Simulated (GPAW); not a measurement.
# Calculated records

Some values are withheld and marked by numbers in brackets.

## A 7-layer slab of Sr(111) in an electric field

The cell holds 7 atoms: 7 Sr. Cell: a = 4.299 Å, b = 4.299 Å, c = 35.062 Å, α = 90.0°, β = 90.0°, γ = 60.0°. Vacuum lies along c.

```
Sr
1.0
     4.29921    0.00000    0.00000
     2.14960    3.72322    0.00000
     0.00000    0.00000   35.06174
Sr
7
Direct
  0.00000 0.00000 0.19965
  0.33333 0.33333 0.29977
  0.66667 0.66667 0.39988
  0.00000 0.00000 0.50000
  0.33333 0.33333 0.60016
  0.66667 0.66667 0.70112
  0.00000 0.00000 0.79915
```

- method: GPAW, PAW setups; slab in vacuum (and 2 further levels or steps)
- program: GPAW 26.7.0
- settings of one run: mode pw, cutoff 400 eV, PBE, k mesh (9, 9), fermi-dirac smearing, smearing width 0.1 eV, nbands 160, dipole on, probe 4.8 Å
- cost: 9 runs, 65 min in all on 1 thread of AMD EPYC 7R13 (Zen 3), shared host (the runs of this entry)
- notes: The in-plane lattice was kept as typed, which isn’t the functional’s own and leaves some strain; spin-orbit coupling and temperature are left out.
- work function, upper and lower face: 2.692 and 2.708 eV
- dipole along the normal: 0.00145 e Å
- induced dipole per field: [1]
- out-of-plane polarisability per area, α/(ε0 A): 26.6 Å

Q: Give the missing entries.

[1] induced dipole per field (Sr(111)): 2.36 e Å per V/Å. The field induces 2.36 e Å per V/Å, a polarisable thickness α/(ε0 A) of 26.6 Å beside 21.0 Å between the outermost nuclei. A perfect conductor would give the distance between its two image planes; a dielectric of thickness t gives t(1 - 1/ε).

[Logs are printed without paths, hosts, clocks, repeated set-up lines and the standing remarks that a program may print on its own settings, such as how far it seeks lower states.]

[Hosts, paths, dates, database ids (printed as entryN), source tags and the programs' standing remarks are cut or masked in the printed files.]
